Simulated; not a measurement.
# SnI2 (model cell, started as fluorite): phonons and vibrational spectra, part 2 of 2

Aim: the vibrations of SnI2 (model cell, started as fluorite), their spectra, and whether the structure is stable.

DFT r2SCAN, scalar-relativistic, plane waves, PAW.

So far. Step 3 (Tight relaxation): The forces vanish by symmetry and the pressure is -0.005 GPa, within the tolerances set. The cell now holds 39.99 Å³/atom. The relaxed cell has a = 7.829 Å (conventional setting).

The structure was built from a prototype and need not be the compound's stable phase.

## 4. Linear response at the zone centre

The zone centre comes first: it holds the modes that light can see, as far as symmetry allows. The response to a homogeneous field gives the Born charges and the dielectric tensor.

The input, input.yaml:

```yaml
crystal:
  lattice:
    - [0.0, 3.9145805793, 3.9145805793]
    - [3.9145805793, 0.0, 3.9145805793]
    - [3.9145805793, 3.9145805793, 0.0]
  atoms:
    - { symbol: Sn, position: [0.0, 0.0, 0.0] }
    - { symbol: I, position: [0.25, 0.25, 0.25] }
    - { symbol: I, position: [0.75, 0.75, 0.75] }
kpoints:
  mp_grid: { grid: [8, 8, 8] }
hamiltonian:
  xc: r2scan
scf:
  occupations: { method: fixed }
output:
  eigenvalues: true
phonons:
  method: dfpt
  dielectric: true
  rigid_motions: translations
```

Started as:

```sh
$ dft run input.yaml --threads 4 --pin off --max-ram 7168MiB --backend cpu --events-out ev --progress --plain --runs-dir out
```

Numbers of over 12 decimals in the logs are rounded to 6 here.

The log of the run:

```text
[...]
Crystal: 3 atoms, lattice volume = 119.974 Å³
Basis set: ecut = 500 eV, 3071 PW (Γ), exchange–correlation on 225×225×225 points (125 copies of the dense FFT grid, shifted against one another)
Bands: 29, of which v1, the nominal top of the filled ones, is band 24 counted from 1 (23 counted from 0)
Symmetry: 48 space group operations
k-points: 95 of 512 (irreducible under 4 space group operations, time reversal used)
[...]
SCF iter   1: F=—  HF=-21095.790475 eV  |F-HF|=—  |Δ(HF+E_count)|=         —  Δρ=2.59e-3  dr2=8.80e-3  dr2_τ=1.65e-3  ethr=1.77e-3  ⟨swp⟩=5.1  Hψ=10225  notcnv=0  defer=236
[...]
SCF iter  10: F=-21095.797392 eV  HF=-21095.797392 eV  |F-HF|=3.64e-12  |Δ(HF+E_count)|=  7.28e-12  Δρ=3.35e-8  dr2=1.53e-12  dr2_τ=1.89e-14  ethr=1.00e-12  ⟨swp⟩=7.0  Hψ=12689  notcnv=0
SCF 1 converged in 10 iterations: F = -21095.797392 eV  dr2 = 1.53e-12
[...]
DFPT response loops at Γ: preconditioner auto → Resta (q_TF=auto, 2.342 Å⁻¹)  ε∞=5.8 (no band partly filled); β = 1.00, the filter's whole step (`scf.mixing.beta` (0.50) is not read by the response loops at its default; to damp them type it under 1.00, their step now; it binds the ground state too); Broyden in place of MSR1
── the response to a field inside a basis, on 8×8×8 k-points: an SCF that follows is theirs, and a resumed run solves both again ──
Bands: 25, of which v1, the nominal top of the filled ones, is band 24 counted from 1 (23 counted from 0)
k-points: 60 of 512 (irreducible under 12 space group operations)
[...]
Eigensolver: Dense (60 Hₖ)
SCF iter   1: F=—  HF=-21095.776156 eV  |F-HF|=—  |Δ(HF+E_count)|=         —  Δρ=5.32e-5  dr2=1.64e-6  dr2_τ=1.41e-6  ethr=1.00e-1
[...]
SCF iter   3: F=-21095.776163 eV  HF=-21095.776163 eV  |F-HF|=1.53e-8  |Δ(HF+E_count)|=   1.50e-6  Δρ=3.78e-6  dr2=3.22e-8  dr2_τ=3.67e-10  ethr=1.25e-9
SCF 1 converged in 3 iterations: F = -21095.776163 eV  dr2 = 3.22e-8
[...]
SCF converged after 10 iterations
Free energy (F): -21095.797392 eV
[...]
Internal energy: -21095.797392 eV  (E = F + TS)
E sigma→0 (E₀):  -21095.797392 eV
Fermi energy:    5.314861 eV
[...]
--- Band table (eV; the first three rows and the last of 95) ---
  k-point 0: bands = [... 20 lower, 2.9053, 3.9834, 3.9834, 3.9834, 7.3355, 7.3355, 7.3355, 11.5080, ... 1 higher]
  k-point 1: bands = [... 20 lower, 2.8858, 3.9244, 3.9244, 4.3767, 7.4195, 7.4674, 7.4674, 11.7608, ... 1 higher]
  k-point 2: bands = [... 20 lower, 2.8511, 3.7717, 3.7717, 4.8687, 7.8365, 7.8365, 7.9050, 12.3945, ... 1 higher]
  k-point 94: bands = [... 20 lower, 3.0162, 4.2197, 5.0943, 5.1618, 8.5562, 8.7356, 8.7356, 11.9649, ... 1 higher]
--- Phonons (Γ-DFPT): 2 representative perturbations + reference, on 95 of 512 k-points (Σ response iterations 16) ---
  k mesh reduced under 4 symmetry operations, with k and −k counted as one. Each operation leaves every solved perturbation unchanged. A smaller set is not considered because the functional reads the kinetic-energy density
  ASR residual: 1.981e-4 → 0.000e0 eV/Å²; symmetrization residual: 2.052e-4 eV/Å²
  ASR residual per site (eV/Å²): 1.98e-4 1.27e-4 1.27e-4
  Γ frequencies (cm⁻¹): -33.81 -33.81 -33.81 0.00 0.00 0.00 88.13 88.13 88.13
  ε∞ (high-frequency dielectric tensor):
        7.582795     0.000000     0.000000
        0.000000     7.582795     0.000000
        0.000000     0.000000     7.582795
  softest optical mode at Γ: -33.81 cm⁻¹; the repairs (sum rule, projections) moved no ω² at Γ by more than (2.16 cm⁻¹)²
  Born effective charges Z* (e; rows j = field, columns β = displacement):
    site 0:
         4.54527   -0.00000   -0.00000
         0.00000    4.54527    0.00000
        -0.00000   -0.00000    4.54527
    site 1:
        -2.27263   -0.00000   -0.00000
        -0.00000   -2.27263   -0.00000
         0.00000    0.00000   -2.27263
    site 2:
        -2.27263    0.00000    0.00000
         0.00000   -2.27263    0.00000
         0.00000   -0.00000   -2.27263
  Z* charge neutrality: 1.239e-3 e pre-enforcement
  solved inside a basis spanned on kpoints, on 8×8×8 k-points, its susceptibility summed on 12×12×12: ε∞ is read to err by 2.4e-2, Z* by 1.9e-2 e (field_mesh: kpoints solves on kpoints); Z* is corrected for what the basis lacks
  optical modes at Γ without the LO–TO term, one row a degenerate level:
      ω (cm⁻¹)  modes    IR ((D/Å)²/amu)
        -33.81      3            17.6789
         88.13      3             0.0000
  optical modes at Γ + LO–TO along q̂ = [1.0000, 0.0000, 0.0000]:
      ω (cm⁻¹)  modes    IR ((D/Å)²/amu)
        -33.81      2            11.7860
         88.13      3             0.0000
        112.57      1             5.8930
  optical modes at Γ + LO–TO along q̂ = [0.0000, 1.0000, 0.0000]:
      ω (cm⁻¹)  modes    IR ((D/Å)²/amu)
        -33.81      2            11.7860
         88.13      3             0.0000
        112.57      1             5.8930
  optical modes at Γ + LO–TO along q̂ = [0.0000, 0.0000, 1.0000]:
      ω (cm⁻¹)  modes    IR ((D/Å)²/amu)
        -33.81      2            11.7860
         88.13      3             0.0000
        112.57      1             5.8930
```

Elapsed: 5.3 min, on 4 threads of Arm Neoverse V1, shared host; peak memory 4.2 GiB; 21 min of CPU time.

Numbers from this step:

| Item | Value |
| --- | --- |
| sum-rule residual before enforcement | 1.98e-4 eV/Å² |
| miss of the charge sum rule | 0.001239 e |
| estimated error of the dielectric tensor | 0.02402 |
| estimated error of the Born charges | 0.01853 e |
| point group | m-3m |
| highest optical mode at the zone centre (no LO-TO term) | 88.13 cm⁻¹ |
| lowest optical zone-centre mode | -33.81 cm⁻¹ |
| mean high-frequency dielectric constant | 7.583 |
| largest Born charge (third of the trace) | 4.545 e |
| top of the zone-centre spectrum with the field | 112.6 cm⁻¹ |

Without the LO-TO term. Patterns of degenerate modes are one choice out of their space. Modes at Γ, with each element's share of the kinetic energy (negative means imaginary):

```csv
mode,frequency (cm⁻¹),symmetry,Sn %,I %
1,-33.8,T1u,68,32
2,-33.8,T1u,68,32
3,-33.8,T1u,68,32
4,0.0,acoustic,32,68
5,0.0,acoustic,32,68
6,0.0,acoustic,32,68
7,88.1,T2g,0,100
8,88.1,T2g,0,100
9,88.1,T2g,0,100
```

Displacements in mode 3 (-33.8 cm⁻¹), the largest set to 1:
```
Sn1  0.00  0.44  1.00
I2   0.00 -0.21 -0.47
I3   0.00 -0.21 -0.47
```

Displacements in mode 7 (88.1 cm⁻¹), the largest set to 1:
```
Sn1  0.00  0.00  0.00
I2   0.00 -0.55 -1.00
I3   0.00  0.55  1.00
```

Optical modes at the zone centre, without and with the macroscopic field of the longitudinal modes; each column is sorted by frequency, so a row need not hold one and the same mode. Modes with and without the field, by row:

```csv
rank among optical modes,no field (cm⁻¹),"q along (1, 0, 0) (cm⁻¹)"
1,-33.8,-33.8
2,-33.8,-33.8
3,-33.8,88.1
4,88.1,88.1
5,88.1,88.1
6,88.1,112.6
```

Born charge (rows field, columns displacement) (e), principal values of the symmetric part by kind of site:

```csv
atom,atoms with these values,low,middle,high,mean
Sn1,1,4.55,4.55,4.55,4.55
I2,2,-2.27,-2.27,-2.27,-2.27
```

In full for I2:

```
-2.27  0.00  0.00
 0.00 -2.27  0.00
 0.00  0.00 -2.27
```

High-frequency dielectric tensor:

```
7.58 0.00 0.00
0.00 7.58 0.00
0.00 0.00 7.58
```

Before it was imposed, the acoustic sum rule was missed by 2.0e-4 eV/Å² and the charge sum rule by 0.0012 e. Small misses are needed for a sound result but don't prove that mesh and cutoff are converged. The lowest optical mode is imaginary, 33.8i cm⁻¹, so the energy falls along it.

## 5. Response at finite wavevector

Stability and thermal properties need the whole zone. Linear response on a 2×2×2 q mesh gives force constants as far as a supercell of that size would, and the tensors from the zone-centre run are typed in so that the long-range dipole term is interpolated apart.

input.yaml, the sections that differ from step 4:

```yaml
phonons:
  method: dfpt
  qmesh: [2, 2, 2]
  temperatures: { t_max: 1000, t_step: 50 }
  qpath:
    path:
      - [[0.0, 0.0, 0.0], [0.5, 0.0, 0.5], [0.625, 0.25, 0.625]]
      - [[0.375, 0.375, 0.75], [0.0, 0.0, 0.0], [0.5, 0.5, 0.5], [0.5, 0.25, 0.75], [0.5, 0.0, 0.5]]
    npoints: 10
  non_analytic_term:
    high_frequency_dielectric_tensor: [[7.5828, 0.0, 0.0], [0.0, 7.5828, 0.0], [0.0, 0.0, 7.5828]]
    born_effective_charges:
      - { species: Sn, tensor: [[4.5453, 0.0, 0.0], [0.0, 4.5453, 0.0], [0.0, 0.0, 4.5453]] }
      - { species: I, tensor: [[-2.2726, 0.0, 0.0], [0.0, -2.2726, 0.0], [0.0, 0.0, -2.2726]] }
      - { species: I, tensor: [[-2.2726, 0.0, 0.0], [0.0, -2.2726, 0.0], [0.0, 0.0, -2.2726]] }
    source: "zone-centre run at this cell"
# crystal, kpoints, hamiltonian, scf, output: as in step 4
```

The log of the run:

```text
Warning: phonons: the dynamical matrix that this run interpolates holds no multipole term above the dipole-dipole one, and a site of this crystal is no centre of inversion, so its interpolated transverse optical and acoustic branches and sound speeds can stay off near Gamma, and the density of states and the thermodynamics with them. What a run solves at a wave vector of phonons.qpoints, Gamma apart, where the deck admits one, is free of this, and under fd what a larger phonons.supercell samples
[...]
Crystal: 3 atoms, lattice volume = 119.974 Å³
Basis set: ecut = 500 eV, 3071 PW (Γ), exchange–correlation on 225×225×225 points (125 copies of the dense FFT grid, shifted against one another)
Bands: 29, of which v1, the nominal top of the filled ones, is band 24 counted from 1 (23 counted from 0)
Symmetry: 48 space group operations
k-points: 95 of 512 (irreducible under 4 space group operations, time reversal used)
[...]
SCF iter   1: F=—  HF=-21095.790475 eV  |F-HF|=—  |Δ(HF+E_count)|=         —  Δρ=2.59e-3  dr2=8.80e-3  dr2_τ=1.65e-3  ethr=1.77e-3  ⟨swp⟩=5.1  Hψ=10225  notcnv=0  defer=236
[...]
SCF iter  10: F=-21095.797392 eV  HF=-21095.797392 eV  |F-HF|=3.64e-12  |Δ(HF+E_count)|=  1.82e-11  Δρ=3.42e-8  dr2=1.52e-12  dr2_τ=1.62e-14  ethr=1.00e-12  ⟨swp⟩=13.8  Hψ=21017  notcnv=0
SCF 1 converged in 10 iterations: F = -21095.797392 eV  dr2 = 1.52e-12
[...]
NSCF: frozen V_eff on 29 k-points
[...]
SCF converged after 10 iterations
Free energy (F): -21095.797392 eV
[...]
Internal energy: -21095.797392 eV  (E = F + TS)
E sigma→0 (E₀):  -21095.797392 eV
Fermi energy:    5.314861 eV
[...]
--- Band table (eV; the first three rows and the last of 95) ---
  k-point 0: bands = [... 20 lower, 2.9053, 3.9834, 3.9834, 3.9834, 7.3355, 7.3355, 7.3355, 11.5080, ... 1 higher]
  k-point 1: bands = [... 20 lower, 2.8858, 3.9244, 3.9244, 4.3767, 7.4195, 7.4674, 7.4674, 11.7608, ... 1 higher]
  k-point 2: bands = [... 20 lower, 2.8511, 3.7717, 3.7717, 4.8687, 7.8365, 7.8365, 7.9050, 12.3945, ... 1 higher]
  k-point 94: bands = [... 20 lower, 3.0162, 4.2197, 5.0943, 5.1618, 8.5562, 8.7356, 8.7356, 11.9649, ... 1 higher]
[...]
ASR residual: 2.103e-4 → 0.000e0 eV/Å²; symmetrization residual: 2.055e-4 eV/Å²
  ASR residual per site (eV/Å²): 2.10e-4 1.25e-4 1.25e-4
  Γ frequencies (cm⁻¹): -33.81 -33.81 -33.81 0.00 0.00 0.00 88.13 88.13 88.13
--- Phonons (arbitrary-q DFPT): 3 irreducible q on the 2×2×2 mesh ---
  q = [0.0000, 0.0000, 0.0000] (star 1, of the zone-centre solve; hermiticity 2.17e-4, symmetrization 1.32e-10): -33.81 -33.81 -33.81 -0.00 -0.00 0.00 88.13 88.13 88.13
  q = [0.0000, 0.0000, -0.5000] (star 4, 2 solved perturbations on 150 of 512 k-point pairs; hermiticity 5.51e-5, symmetrization 2.31e-11): -47.12 -47.12 43.38 53.37 53.37 73.09 73.09 79.34 81.15
  q = [0.0000, -0.5000, -0.5000] (star 3, 4 solved perturbations in 308 linear systems a pass and spin channel, the states on 95 of 512 k-point pairs; hermiticity 2.21e-5, symmetrization 4.78e-12): -52.31 -52.31 -37.66 11.23 11.23 78.31 78.31 100.15 102.20
  sum rule: each row above includes the acoustic sum rule's correction from the zone centre's row sums; it moved no ω² by more than (0.69 cm⁻¹)²
  mesh force constants: q→R imaginary residual 7.98e-17; ASR residual 2.103e-4 → 0.000e0 eV/Å²; symmetrization residual 1.776e-15 eV/Å²
  interpolated dispersion: 63 rows × 9 modes
  density of states and harmonic sums: on the 14×14×14 q-mesh, interpolated from the force constants of a 2×2×2 supercell (with the dipole–dipole term of supplied tensors)
  largest difference from the sums on the solved wave vectors: F 1.64e-1 eV, S 2.23e-4 and C_V 5.92e-5 eV/K
  zero-point energy: 0.026369 eV/cell   skipped modes (ω ≤ 0): 234, of them read as no rigid motion or as one in doubt: 231 (2.187e0 modes/cell left out, lowest -53.56 cm⁻¹)   left out of the sums: 2.43e-1 of the cell's modes: C_V's classical limit lies that fraction below 3 k_B per atom; for a crystal, a wire or a layer, F and S can be off by more, and a phonons.interpolated_qmesh denser along its periods is the remedy for the sampling
```

The job ended after 10 min (4 threads; peak memory 4.6 GiB; 41 min of CPU time).

This step gave:

```yaml
sum_rule_residual_before_enforcement: 2.10e-4 eV/Å²
lowest_frequency_on_the_path: -53.63 cm⁻¹
highest_frequency_on_the_path_or_at_a_solved_wavevector: 112.6 cm⁻¹
lowest_mode_on_the_q_mesh_acoustic_modes_at_gamma_apart: -52.31 cm⁻¹
```

Frequencies (cm⁻¹) solved at each irreducible wavevector; negative means imaginary. Frequencies by wavevector, by row:

```csv
q in reciprocal lattice units,star,mode 1,mode 2,mode 3,mode 4,mode 5,mode 6,mode 7,mode 8,mode 9
0 0 0,1,-33.8,-33.8,-33.8,0,0,0,88.1,88.1,88.1
0 0 -0.5,4,-47.1,-47.1,43.4,53.4,53.4,73.1,73.1,79.3,81.2
0 -0.5 -0.5,3,-52.3,-52.3,-37.7,11.2,11.2,78.3,78.3,100.2,102.2
```

Interpolated from a 2×2×2 q mesh, with the LO-TO term (at Γ the limit along the path; where Γ stands inside the path, tables give the limit on arrival). The phonon branches at the labelled points (cm⁻¹):

```csv
point,branch 1,branch 2,branch 3,branch 4,branch 5,branch 6,branch 7,branch 8,branch 9
Γ,-34,-34,0,0,0,88,88,88,113
halfway,-50,-50,19,19,58,66,84,84,109
X,-52,-52,-38,11,11,78,78,100,102
halfway,-51,-47,-35,18,18,78,79,94,101
U,-48,-30,-28,30,31,76,79,80,97
jump to K,-48,-30,-28,30,31,76,79,80,97
halfway,-44,-36,22,44,54,70,72,85,97
Γ,-34,-34,0,0,0,88,88,88,113
halfway,-40,-40,34,38,38,80,80,81,100
L,-47,-47,43,53,53,73,73,79,81
halfway,-48,-22,32,40,43,66,69,85,90
W,-54,-24,-19,42,42,68,68,90,93
halfway,-53,-37,-33,-2,32,74,82,89,99
X,-52,-52,-38,11,11,78,78,100,102
```

The phonon branches as a text plot (rows in cm⁻¹):

```
    109 |***********              *********
    102 |           *****        *         **                 ***
     95 |           *  * ********            *          ********
     88 |******   **    *       ***********   **    *********
     81 |  *   *****************  **      ***** ******      *****
     75 |   *   *      ******   **           ********        ***
     68 |    ***           * ****                  **********
     61 |      *            ****
     54 |    **              ** *              *****
     47 |       *           *  ***           **  * ***     *
     40 |   *              * **  *          ***** ********* *
     33 |                 ***     **       **         *    * *
     26 |  *     *      **   ***    *     **           *      *
     19 |    *****     *        **  *    **                    *
     12 | * *     *****    *      ****   *              *      **
      5 | **                         *  *                     *
     -2 |*                            **
     -9 |                                                   **
    -16 |                                              *** *
    -22 |         **       **                         *  ***
    -29 |                **  **                      *      **
    -36 |***        ******     *************        *         ***
    -43 |   *           *  *********        ****  **          *
    -50 |    **************                     *****************
         Γ           X  U|K            Γ         L        W     X
```

The phonon density of states has structure finer than the step of the table below, so its rows give means over 5 cm⁻¹, whole bins alone (the curve runs from -53 to 113 cm⁻¹). Peaks (cm⁻¹: height): -47.0: 0.129, 43.0: 0.117, 69.0: 0.127, 85.0: 0.189, 93.0: 0.0993.

Tetrahedra on a 14×14×14 mesh, mean over bins of 2 cm-1. Interpolated from a 2×2×2 q mesh. The phonon density of states by wavenumber; means over each step:

```csv
wavenumber (cm⁻¹),phonon density of states (1/cm⁻¹/cell)
-50,0.105
-45,0.100
-40,0.0678
-35,0.0480
-30,0.0309
-25,0.0348
-20,0.0138
-15,0.00587
-10,0.00461
-5,0.00463
0,0.00508
5,0.00635
10,0.0126
15,0.0277
20,0.0526
25,0.0661
30,0.0707
35,0.0708
40,0.0843
45,0.0864
50,0.0417
55,0.0359
60,0.0129
65,0.0727
70,0.117
75,0.102
80,0.130
85,0.154
90,0.0644
95,0.0728
100,0.0449
105,0.0261
110,0.00860
```

Phonopy on the run's constants, 13x13x13 mesh, Gaussian sigma 2.0 cm-1. Interpolated from a 2×2×2 q mesh. The partial phonon density of states by wavenumber; read off at these points; values in 1/cm⁻¹/cell:

```csv
wavenumber (cm⁻¹),I,Sn
-60.0,0,4.6e-5
-55.0,9.5e-4,0.0188
-50.0,0.00715,0.0987
-47.8,0.00925,0.103
-45.0,0.0101,0.0899
-40.0,0.00892,0.0586
-35.0,0.0126,0.0325
-30.0,0.0182,0.0156
-25.0,0.0252,0.00989
-24.1,0.0282,0.01
-20.0,0.0139,0.00346
-15.0,0.00279,2.4e-4
-10.0,0.00778,2.4e-4
-5.0,9.4e-4,2.2e-5
0.0,0.00210,0.00124
5.0,0.00362,8.9e-4
10.0,0.0120,8.3e-4
15.0,0.0250,0.00281
20.0,0.0492,0.0110
25.0,0.0528,0.0101
30.0,0.0523,0.0112
35.0,0.0606,0.0168
40.0,0.0554,0.0193
43.6,0.0749,0.0277
45.0,0.0711,0.0263
50.0,0.0289,0.00566
55.0,0.0330,0.00382
60.0,0.0169,0.00628
65.0,0.0521,0.0220
68.5,0.0767,0.0325
70.0,0.0841,0.0259
75.0,0.0829,0.0151
80.0,0.122,0.0140
82.7,0.154,0.0125
85.0,0.139,0.0130
90.0,0.0533,0.0161
95.0,0.0534,0.0167
100.0,0.0298,0.0144
105.0,0.0128,0.0131
110.0,0.00362,0.00612
115.0,1.7e-4,3.3e-4
120.0,0,0
```

Symmetry leaves 3 wavevectors to solve. The lowest mode among them, the acoustic zeros apart, lies at q = (0, -0.5, -0.5) and is imaginary, 52.3i cm⁻¹, so the energy falls along it.

## 6. Another isotope

An isotope changes the mass and not the force constants, so no new electronic calculation is needed; the shifts show which modes move this element.

The same force constants with the mass of Sn changed from 118.710 to 123.905 u (phonopy, no LO-TO term). Both lists are sorted by frequency; levels can cross, so a row need not hold one and the same mode. Modes under 3 cm⁻¹ are left out. Isotope shifts, by row:

```csv
q,rank,natural mass (cm⁻¹),changed mass (cm⁻¹)
0 0 0,1,-33.81,-33.33
0 0 0,2,-33.81,-33.33
0 0 0,3,-33.81,-33.33
0 0 0,7,88.13,88.13
0 0 0,8,88.13,88.13
0 0 0,9,88.13,88.13
0 0 -0.5,1,-47.12,-46.22
0 0 -0.5,2,-47.12,-46.22
0 0 -0.5,3,43.38,42.97
0 0 -0.5,4,53.37,53.26
0 0 -0.5,5,53.37,53.26
0 0 -0.5,6,73.09,73.09
0 0 -0.5,7,73.09,73.09
0 0 -0.5,8,79.34,79.34
0 0 -0.5,9,81.15,80.19
0 -0.5 -0.5,1,-52.31,-51.23
0 -0.5 -0.5,2,-52.31,-51.23
0 -0.5 -0.5,3,-37.66,-37.66
0 -0.5 -0.5,4,11.23,11.23
0 -0.5 -0.5,5,11.23,11.23
0 -0.5 -0.5,6,78.31,78.27
0 -0.5 -0.5,7,78.31,78.27
0 -0.5 -0.5,8,100.2,98.03
0 -0.5 -0.5,9,102.2,102.2
```

A mode of this element alone would shift by -2.12 %. The highest zone-centre frequency without the field goes from 88.1 to 88.1 cm⁻¹ (+0.0 %).

## 7. What came out

* space group after relaxation (within 0.01 Å): Fm-3m
* volume per atom: 40.0 Å³
* gap on the k-mesh: 1.76 eV
* highest optical mode at the zone centre (no LO-TO term): 88.1 cm⁻¹
* top of the zone-centre spectrum with the field: 113 cm⁻¹
* lowest optical zone-centre mode: -33.8 cm⁻¹
* mean high-frequency dielectric constant: 7.58
* largest Born charge (third of the trace): 4.55 e
* lowest mode on the q mesh (acoustic modes at Γ apart): -52.3 cm⁻¹
* highest frequency on the path or at a solved wavevector: 113 cm⁻¹
* imaginary modes on the 2×2×2 q mesh: yes

Modes are clearly imaginary (beyond 10i cm⁻¹) at 3 of the 3 irreducible wavevectors, most at q = (0, -0.5, -0.5) (52.3i cm⁻¹), so this structure is not a minimum of the energy. Without the field, the optical modes at Γ span -34 to 88 cm⁻¹ (negative means imaginary). The highest mode in this list at Γ, 88.1 cm⁻¹, is mostly motion of I (100 % of the kinetic energy). With the macroscopic field of the longitudinal modes the top of the zone-centre spectrum lies at 113 cm⁻¹, against 88 cm⁻¹ without it. The program warns that the interpolation holds no quadrupole term, so branches close to Γ can be off in this crystal. Spin-orbit coupling is left out, which can matter for the heavy elements here. The starting cell was built on a prototype and not taken from a measurement, so the phase need not exist. These are harmonic frequencies at zero temperature: anharmonic shifts, linewidths and thermal expansion are left out.

[Logs are printed without paths, hosts, clocks, repeated set-up lines and the standing remarks that a program may print on its own settings, such as how far it seeks lower states.]

[Hosts, paths, dates, database ids (printed as entryN), source tags and the programs' standing remarks are cut or masked in the printed files.]
